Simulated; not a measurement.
# Simulated STM of Zr(0001)-c(4x2)-Ag, fcc site

Aim: Tersoff-Hamann images and vacuum spectra of Zr(0001)-c(4x2)-Ag, fcc site.

Calculated with an electronic-structure code; plane-wave DFT, LDA, built-in PAW, in the first sound run; inputs show where later runs differ.

Most raw output is cut from this account.

### Step 1. The starting structure

The cell holds 17 atoms: 16 Zr and 1 Ag. Its edges and angles: a = 6.460 Å, b = 5.595 Å, c = 27.396 Å, α = 90.0°, β = 90.0°, γ = 90.0°. Vacuum lies along c.

### Step 2. Relaxation

The structure is relaxed first, because levels and dipoles at a surface follow the positions of the outer atoms.

Input file input.yaml:

```yaml
crystal:
  lattice:
    - [6.46, 0.0, 0.0]
    - [0.0, 5.5945241084, 0.0]
    - [0.0, 0.0, 27.3961377752]
  atoms:
    - { symbol: Zr, position: [0.0, 0.33333333, 0.3102627118] }
    - { symbol: Zr, position: [0.25, 0.83333333, 0.3102627118] }
    - { symbol: Zr, position: [0.5, 0.33333333, 0.3102627118] }
    - { symbol: Zr, position: [0.75, 0.83333333, 0.3102627118] }
    - { symbol: Zr, position: [0.0, 0.0, 0.4041699268] }
    - { symbol: Zr, position: [0.25, 0.5, 0.4041699268] }
    - { symbol: Zr, position: [0.5, 0.0, 0.4041699268] }
    - { symbol: Zr, position: [0.75, 0.5, 0.4041699268] }
    - { symbol: Zr, position: [0.0, 0.33333333, 0.4980771418] }
    - { symbol: Zr, position: [0.25, 0.83333333, 0.4980771418] }
    - { symbol: Zr, position: [0.5, 0.33333333, 0.4980771418] }
    - { symbol: Zr, position: [0.75, 0.83333333, 0.4980771418] }
    - { symbol: Zr, position: [0.0, 0.0, 0.5919843568] }
    - { symbol: Zr, position: [0.25, 0.5, 0.5919843568] }
    - { symbol: Zr, position: [0.5, 0.0, 0.5919843568] }
    - { symbol: Zr, position: [0.75, 0.5, 0.5919843568] }
    - { symbol: Ag, position: [0.25, 0.1666666667, 0.6897372882] }
kpoints:
  mp_grid: { grid: [5, 5, 1] }
hamiltonian:
  xc: lda
scf:
  occupations: { method: fermi_dirac, width: 0.1 }
  convergence: { dr2_threshold: 1.0e-08 }
efield:
  axis: 3
  dipole_correction: true
  ramp_position: 0.97
  ramp_width: 0.06
relax:
  f_tol: 0.015
  max_steps: 90
  constraints: [{ sites: [0, 1, 2, 3, 4, 5, 6, 7] }]
output:
  write_potential: true
  write_density: true
  volumetric_format: npy
```

Launch:

```sh
$ dft run input.yaml --threads 4 --pin off --max-ram 6144MiB --backend cpu --events-out ev --progress --plain --runs-dir out
```

Elapsed: 3.8 min, on 4 threads of Intel Xeon Platinum 8488C (Sapphire Rapids), shared host; peak memory 2.7 GiB.

Relaxation path:

```tsv
step	energy less that of the first step (eV)	largest force component (eV/Å)
1	0.0000	1.7197
2	-0.4152	1.5498
3	-0.6884	1.0972
4	-0.8532	0.4377
5	-0.9666	0.1871
6	-0.9852	0.0811
7	-0.9881	0.1025
8	-0.9915	0.0455
9	-0.9919	0.0068
```

The run keeps the 2 symmetry operations that it works with, so distortions that break them were not tested.

The atoms that moved most (Å):

```tsv
atom	dx	dy	dz	length
Ag17	0.000	0.065	-0.899	0.902
Zr14	0.000	0.080	-0.270	0.281
Zr15	0.028	-0.033	-0.242	0.246
Zr13	-0.028	-0.033	-0.242	0.246
Zr16	0.000	-0.018	-0.127	0.128
Zr10	0.000	0.078	-0.080	0.112
Zr12	0.000	-0.092	-0.057	0.108
Zr11	0.037	-0.006	-0.005	0.038
```

This step gave:

* energy at zero smearing: -72688.7468 eV
* work function, upper face: 4.228 eV
* work function, lower face: 4.401 eV
* dipole along the normal: 0.03458 e·Å
* step between the vacuum levels: -0.1731 eV

The relaxation took 9 steps and lowered the energy by 0.99 eV; the largest force on the free atoms ends at 0.0068 eV/Å.

The work function of the upper face is 4.23 eV.

### Step 3. Images and spectra

This step: plane-wave DFT, LDA, built-in PAW; Tersoff-Hamann images.

In the Tersoff-Hamann model the current follows the density of the states between the Fermi level and the bias, at the tip's place. That density is a faint tail, so the mesh is dense, empty bands are added and converged tightly, and narrow windows give the spectrum.

Input file input.yaml:

```yaml
crystal:
  lattice:
    - [6.46, 0.0, 0.0]
    - [0.0, 5.5945241084, 0.0]
    - [0.0, 0.0, 27.3961377752]
  atoms:
    - { symbol: Zr, position: [0.0, 0.33333333, 0.3102627118] }
    - { symbol: Zr, position: [0.25, 0.83333333, 0.3102627118] }
    - { symbol: Zr, position: [0.5, 0.33333333, 0.3102627118] }
    - { symbol: Zr, position: [0.75, 0.83333333, 0.3102627118] }
    - { symbol: Zr, position: [0.0, 0.0, 0.4041699268] }
    - { symbol: Zr, position: [0.25, 0.5, 0.4041699268] }
    - { symbol: Zr, position: [0.5, 0.0, 0.4041699268] }
    - { symbol: Zr, position: [0.75, 0.5, 0.4041699268] }
    - { symbol: Zr, position: [-0.0057430624, 0.3323110199, 0.4979053034] }
    - { symbol: Zr, position: [0.25, 0.8473209234, 0.4951608379] }
    - { symbol: Zr, position: [0.5057430624, 0.3323110199, 0.4979053034] }
    - { symbol: Zr, position: [0.75, 0.8169571575, 0.4960018247] }
    - { symbol: Zr, position: [-0.004278647, -0.0059044909, 0.5831583617] }
    - { symbol: Zr, position: [0.25, 0.5142428201, 0.5821330955] }
    - { symbol: Zr, position: [0.504278647, -0.0059044909, 0.5831583617] }
    - { symbol: Zr, position: [0.75, 0.4967581525, 0.5873464302] }
    - { symbol: Ag, position: [0.25, 0.1782209537, 0.6569085464] }
kpoints:
  mp_grid: { grid: [10, 12, 1] }
hamiltonian:
  xc: lda
scf:
  occupations: { method: fermi_dirac, width: 0.05 }
  convergence: { dr2_threshold: 1.0e-09 }
  n_extra_bands: 33
efield:
  axis: 3
  dipole_correction: true
  ramp_position: 0.97
  ramp_width: 0.06
output:
  band_densities:
    - { e_range: [-0.2, 0] }
    - { e_range: [-0.7, 0] }
    - { e_range: [-1.5, 0] }
    - { e_range: [0, 0.2] }
    - { e_range: [0, 0.7] }
    - { e_range: [0, 1.5] }
    - { e_range: [-2.0, -1.8] }
    - { e_range: [-1.8, -1.6] }
    - { e_range: [-1.6, -1.4] }
    - { e_range: [-1.4, -1.2] }
    - { e_range: [-1.2, -1.0] }
    - { e_range: [-1.0, -0.8] }
    - { e_range: [-0.8, -0.6] }
    - { e_range: [-0.6, -0.4] }
    - { e_range: [-0.4, -0.2] }
    - { e_range: [0.2, 0.4] }
    - { e_range: [0.4, 0.6] }
    - { e_range: [0.6, 0.8] }
    - { e_range: [0.8, 1.0] }
    - { e_range: [1.0, 1.2] }
    - { e_range: [1.2, 1.4] }
    - { e_range: [1.4, 1.6] }
    - { e_range: [1.6, 1.8] }
    - { e_range: [1.8, 2.0] }
  band_residual_tolerance: 0.0001
  dos: { projected: true, e_range: [-5, 4] }
  write_potential: true
  write_density: true
  volumetric_format: npy
```

Elapsed: 5.6 min, on 4 threads; peak memory 5.3 GiB; 22 min of CPU time.

Numbers from this step:

* energy at zero smearing: -72688.7496 eV
* work function, upper face: 4.226 eV
* work function, lower face: 4.425 eV
* dipole along the normal: 0.03986 e·Å
* decay constant at -0.2 V: 1.109 Å⁻¹
* decay constant at -0.7 V: 1.127 Å⁻¹
* decay constant at -1.5 V: 1.168 Å⁻¹
* decay constant at +0.2 V: 1.081 Å⁻¹
* decay constant at +0.7 V: 1.058 Å⁻¹
* decay constant at +1.5 V: 1.014 Å⁻¹
* step between the vacuum levels: -0.1996 eV

Tip height over the top atom over a1 and a2. Constant current at the density 2.777e-05 e/Å^3, sample bias +0.7 V.

Ten even steps from '0' (3.03 Å) to '9' (3.85 Å):
```
56778888876543221112345
55677777766543211111234
45566777665432110001233
34556666554432100001123
34455555544321100000122
33445555443321100000112
33445555443321100000112
34455555544321100000122
34555666554332100001123
45566666655432210001233
55677777766543211111234
56778888776554321112345
67788888877654322122345
67889999887654332223456
77899999988765432223456
78899999988765432223456
78899999988765432223456
67899999988765432223456
67889999987654322223456
67788998887654322122345
```
Columns: a1 from 0 to 0.978; rows upwards: a2 from 0 to 0.95.

Tip height over the top atom over a1 and a2. Constant current at the density 6.974e-06 e/Å^3, sample bias -0.2 V.

Ten even steps from '_' (3.20 Å) to '@' (3.78 Å):
```
++**####%%%%%%%%%%##**++==--::........::::--==
==++**####%%%%####**++++==--::....__....::--==
==++++**########****++==--::....______....::--
--==++++********++++==--::::..__________..::--
----==++++++++++++====--::....__________..::::
::--====++++++++====----::..____________....::
::--======++++======----::..____________....::
::--======++++++====----::....__________....::
----====++++++++++====--::....__________..::::
--==++++++****++++++==----::....______....::--
====++************++++==--::::....__....::::--
==++****########****++++==--::..........::--==
++****##%%%%%%%%####**++==--::::......::----==
++**##%%%%%%%%%%%%####**++==--::::..::::--==++
**##%%%%@@@@@@@@%%%%##**++==--::::::::::--==++
**##%%@@@@@@@@@@@@%%##**++==--::::::::----==++
**##%%@@@@@@@@@@@@%%##**++==--::::::::----==**
**##%%@@@@@@@@@@@@%%##**++==--::::::::::--==++
**##%%%%@@@@@@@@@@%%##**++==--::::..::::--==++
++**##%%@@@@@@@@%%####**++--::::......::--==++
```
Columns: a1 from 0 to 0.978; rows upwards: a2 from 0 to 0.95.

Tip height over the top atom over a1 and a2. Constant current at the density 1.536e-05 e/Å^3, sample bias -0.7 V.

Values in Å, 12 rows by 16 columns, each cell a mean:
```
3.50 3.57 3.63 3.67 3.67 3.65 3.61 3.53 3.46 3.37 3.30 3.26 3.26 3.29 3.36 3.43
3.43 3.49 3.55 3.58 3.59 3.57 3.53 3.46 3.39 3.32 3.26 3.23 3.23 3.25 3.31 3.37
3.37 3.42 3.47 3.50 3.50 3.49 3.45 3.40 3.34 3.28 3.24 3.21 3.21 3.23 3.27 3.33
3.34 3.39 3.42 3.45 3.45 3.44 3.41 3.36 3.32 3.26 3.23 3.20 3.20 3.22 3.26 3.30
3.36 3.40 3.44 3.46 3.46 3.45 3.42 3.38 3.33 3.28 3.24 3.22 3.21 3.23 3.27 3.32
3.40 3.45 3.49 3.51 3.52 3.51 3.48 3.43 3.38 3.31 3.27 3.24 3.24 3.26 3.31 3.36
3.48 3.53 3.59 3.61 3.62 3.60 3.57 3.50 3.44 3.37 3.32 3.28 3.28 3.31 3.36 3.42
3.54 3.61 3.67 3.70 3.70 3.68 3.64 3.57 3.50 3.42 3.36 3.32 3.31 3.34 3.41 3.48
3.59 3.66 3.73 3.76 3.77 3.75 3.70 3.63 3.55 3.45 3.38 3.34 3.34 3.37 3.45 3.52
3.62 3.69 3.76 3.79 3.80 3.78 3.73 3.65 3.57 3.47 3.39 3.35 3.34 3.38 3.46 3.54
3.60 3.68 3.75 3.79 3.79 3.77 3.72 3.64 3.56 3.45 3.38 3.33 3.33 3.37 3.45 3.53
3.57 3.64 3.71 3.75 3.75 3.73 3.68 3.60 3.52 3.42 3.35 3.30 3.30 3.34 3.41 3.49
```
Columns: a1 from 0 to 0.978; rows upwards: a2 from 0 to 0.95.

Tip height over the top atom over a1 and a2. Constant current at the density 2.826e-05 e/Å^3, sample bias -1.5 V.

Ten even steps from '0' (3.13 Å) to '9' (3.83 Å):
```
55677787766543211112234
45566776665432211011233
34556666554332110001123
33445555443321100000112
23344444433221000000112
22334444333211000000012
22334444333211000000012
23344444433221000000112
33445555443321100000122
34556666554332110001123
45566776665433211111234
56677887766543221112234
56788888876654322122345
67889999887654322223345
67899999987654332223456
67899999988764432223456
67899999987764332223456
67899999987654332223456
67789999887654322222345
56788888876543321112345
```
Columns: a1 from 0 to 0.978; rows upwards: a2 from 0 to 0.95.

Density over a1 and a2. Constant height 3.5 Å over the top atom, sample bias +0.7 V.

Ten even steps from '_' (1.15 × 1e-5 e/Å³) to '@' (6.27 × 1e-5 e/Å³):
```
--====++********++++==--::....__________....::
::--====++++++++====--::::....__________....::
::::----==========--::::....______________....
..::::------------::::....________________....
....::::--------::::::....__________________..
....::::::::::::::::......__________________..
....::::::::::::::::......__________________..
....::::::----::::::......__________________..
..::::------------::::....________________....
::::----========----::::....______________....
::--====++++++++====--::::....__________....::
--====++********++++==--::....__________..::::
--==++**########**++==----::....______....::--
==++**##%%%%%%%%##**++==--::....____......::--
==++**%%%%@@@@@@%%##**==--::......__....::::--
==**##%%@@@@@@@@%%##**++--::::..........::--==
==++##%%@@@@@@@@%%##**++--::::..........::--==
==++##%%@@@@@@@@%%##**==--::......__....::::--
==++**##%%%%%%%%##**++==--::....____......::--
--==++**########**++==--::::....______....::--
```
Columns: a1 from 0 to 0.978; rows upwards: a2 from 0 to 0.95.

Local density of states 4 A over the top atom against energy, zero at the Fermi level; values in e/(Å³ eV):

```tsv
energy (eV)	mean over the cell	over Ag (atom 17)
-1.90	2.7e-6	8.6e-6
-1.70	5.1e-6	1.9e-5
-1.50	1.7e-6	5.1e-6
-1.30	4.7e-6	1.6e-5
-1.10	3.2e-6	7.6e-6
-0.90	6.6e-6	1.1e-5
-0.70	5.8e-6	1.2e-5
-0.50	4.2e-6	8.7e-6
-0.30	6.9e-6	1.3e-5
-0.10	1.2e-5	2.0e-5
0.10	1.2e-5	2.2e-5
0.30	1.2e-5	2.7e-5
0.50	1.2e-5	2.5e-5
0.70	2.8e-5	6.5e-5
0.90	7.0e-5	2.1e-4
1.10	5.2e-5	1.5e-4
1.30	3.0e-5	8.3e-5
1.50	7.5e-5	2.4e-4
1.70	4.9e-5	1.4e-4
1.90	1.3e-4	3.6e-4
```

States from -0.7 to 0 eV. Table of planar mean of the window's density by height over the top atom:

```tsv
height over the top atom (Å)	planar mean of the window's density (e/Å³)
1.50	0.00107
1.75	6.6e-4
2.00	4.0e-4
2.25	2.4e-4
2.50	1.4e-4
2.75	8.1e-5
3.00	4.7e-5
3.25	2.7e-5
3.50	1.5e-5
3.75	8.8e-6
4.00	5.0e-6
4.25	2.8e-6
4.50	1.6e-6
4.75	9.1e-7
5.00	5.2e-7
5.25	2.9e-7
5.50	1.7e-7
5.75	9.4e-8
6.00	5.3e-8
6.25	3.0e-8
6.50	1.7e-8
6.75	9.6e-9
7.00	5.4e-9
7.25	3.0e-9
```

Projected DOS per atom over height of the atomic layer and energy from the Fermi level. Layers: Zr4 Zr4 Zr4 Zr4 Ag from below.

Values in states/eV, 22 rows by 5 columns, each cell a mean:
```
 1.0  0.8  0.6  0.9  0.3
 1.5  1.5  1.2  1.3  0.3
 1.2  1.4  1.5  1.5  0.3
 1.7  1.9  2.1  2.1  0.4
 1.7  1.4  1.6  2.0  0.4
 2.4  1.2  1.2  1.7  0.2
 2.3  1.2  1.0  1.7  0.2
 1.8  1.0  1.0  1.4  0.2
 1.3  1.2  0.8  1.0  0.2
 1.6  1.7  1.6  1.7  0.2
 1.3  1.0  1.1  1.3  0.3
 0.9  0.9  1.0  1.1  0.4
 1.1  1.4  1.4  1.1  0.5
 1.1  1.3  1.4  1.3  0.5
 0.7  1.2  1.3  0.8  0.4
 0.5  0.7  0.8  0.5  0.4
 0.3  0.3  0.4  0.3  0.5
 0.2  0.2  0.2  0.2  0.4
 0.1  0.2  0.1  0.2  0.3
 0.1  0.2  0.1  0.2  0.2
 0.1  0.1  0.1  0.2 11.4
 0.0  0.1  0.1  0.3 16.3
```
Columns: height of the atomic layer (Å) from 8.5 to 18.0 (not evenly spaced); rows upwards: energy from the Fermi level (eV) from -4.97 to 2.17.

Band density in the cb plane at fractional x = 0.250, with atoms of Zr and Ag within 0.2 Å of it.

Ten steps, logarithmic in the rise over the least value, from '0' (0.00 × 1e-2 Å⁻³) to '9' (4.40 × 1e-2 Å⁻³), each cell a mean:
```
97665567766788865566665544432210000000000000
98765567776789975567766554332100000000000000
98765567877888865667776654322100000000000000
98765577888888765677777654321100000000000000
87766678877777666788777654321100000000000000
76778788877766666788776544321100000000000000
76789888877665556789866543321100000000000000
76689888877665556899875443321100000000000000
76679988777665556899864444332100000000000000
66678866666655555678764445432110000000000000
65556655555555544556653466543210000000000000
55455554444555544455542788654210000000000000
55445555444555554455542788654310000000000000
65555555555566554555543576454210000000000000
76555566666677765555554344443210000000000000
```
Columns run along c (16.0 Å, from fractional 0.33 to 0.91 of the cell), rows up along b (5.6 Å). Atoms in or near the plane, at fractional coordinates: Zr at (0.40, 0.50), Zr at (0.50, 0.85), Zr at (0.58, 0.51), Ag at (0.66, 0.18).

[end of part 1 of 2]

[Logs are printed without paths, hosts, clocks, repeated set-up lines and the standing remarks that a program may print on its own settings, such as how far it seeks lower states.]

[Hosts, paths, dates, database ids (printed as entryN), source tags and the programs' standing remarks are cut or masked in the printed files.]
